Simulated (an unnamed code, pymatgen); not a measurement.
# An unknown phase: cell and symmetry from its lines

Radiation: Cu Kα (mean) X-rays, λ = 1.54184 Å. One phase. Its formula is CuFe2P2.

Calculated pattern (pymatgen): kinematic powder X-ray diffraction, neutral independent atoms without anomalous dispersion, Lorentz-polarisation factor of an unpolarised beam without monochromator, no thermal factor. Listed are lines of intensity 0.1 or more between 0° and 80°.

```tsv
2θ (°)	I
10.231	38.8
20.546	8.6
31.031	33.9
34.305	37.6
37.416	83.7
41.792	0.7
43.060	30.6
48.696	79.1
49.898	2.3
50.563	100.0
52.954	14.8
53.384	3.2
58.873	19.5
59.468	7.1
64.689	1.7
66.069	0.7
69.574	0.9
71.330	23.2
72.289	0.7
74.781	19.1
75.137	0.9
77.243	1.8
79.805	7.5
```

Q: What are the crystal system, the lattice parameters and the possible space groups?

The lines index on tetragonal axes, where 1/d² = (h² + k²)/a² + l²/c². Least squares over the listed lines gives 1/a² = 0.142997 and 1/c² = 0.003345 Å⁻².

| 2θ (°) | 1/d² obs | hkl | 1/d² calc |
| --- | --- | --- | --- |
| 10.231 | 0.01338 | 002 | 0.01338 |
| 20.546 | 0.05351 | 004 | 0.05351 |
| 31.031 | 0.12040 | 006 | 0.12040 |
| 34.305 | 0.14635 | 101 | 0.14634 |
| 37.416 | 0.17310 | 103 | 0.17310 |
| 41.792 | 0.21405 | 008 | 0.21405 |
| 43.060 | 0.22661 | 105 | 0.22661 |
| 48.696 | 0.28600 | 110 | 0.28599 |
| 49.898 | 0.29938 | 112 | 0.29937 |
| 50.563 | 0.30688 | 107 | 0.30688 |
| 52.954 | 0.33445 | 0 0 10 | 0.33445 |
| 53.384 | 0.33951 | 114 | 0.33951 |
| 58.873 | 0.40640 | 116 | 0.40640 |
| 59.468 | 0.41390 | 109 | 0.41391 |

(The table shows the first 14 lines; the rest index alike.) Cell: a = 2.6445 Å, c = 17.2915 Å; volume 120.9 Å³.

All indices obey h+k+l=2n, so the lattice is body-centred (I). The space group sets no further condition on zones or rows. Absences alone leave I4, I-4, I4/m, I422, I4mm, I-4m2, I-42m and I4/mmm; intensities must choose among them.

In the model, 2 formula units of CuFe2P2 fill the cell, 12.1 Å³ a site, density 6.51 g/cm³.

The structure behind the pattern is CuFe2P2 in I4/mmm (no. 139):

```
site   atom    x    y       z  occupancy
  2a  Cu/Fe    0    0       0    0.8/0.2
  4e  Fe/Cu    0    0  0.3013    0.9/0.1
  4e      P  1/2  1/2  0.3714          1
```

A made-up structure: cell and coordinates come from a PBEsol relaxation of a made-up starting structure. For this simulation it was changed by hand, without relaxation: 0.2 of the Cu on site 1 is exchanged with Fe of site 2.

What the underlying runs cost (Fe2CuP2), all on 4 threads of Arm Neoverse V2, shared host:

| program | run | level | atoms | k-mesh | cutoff | wall time |
| --- | --- | --- | --- | --- | --- | --- |
| pymatgen | X-ray powder pattern | – | – | – | – | 1.2 s |
| unnamed code | cell relaxation | PBEsol, spin-polarised | 5 | 12×12×12 | 420 eV | 5.7 min |

[Logs are printed without paths, hosts, clocks, repeated set-up lines and the standing remarks that a program may print on its own settings, such as how far it seeks lower states.]

[A formula made up here can match a known compound.]
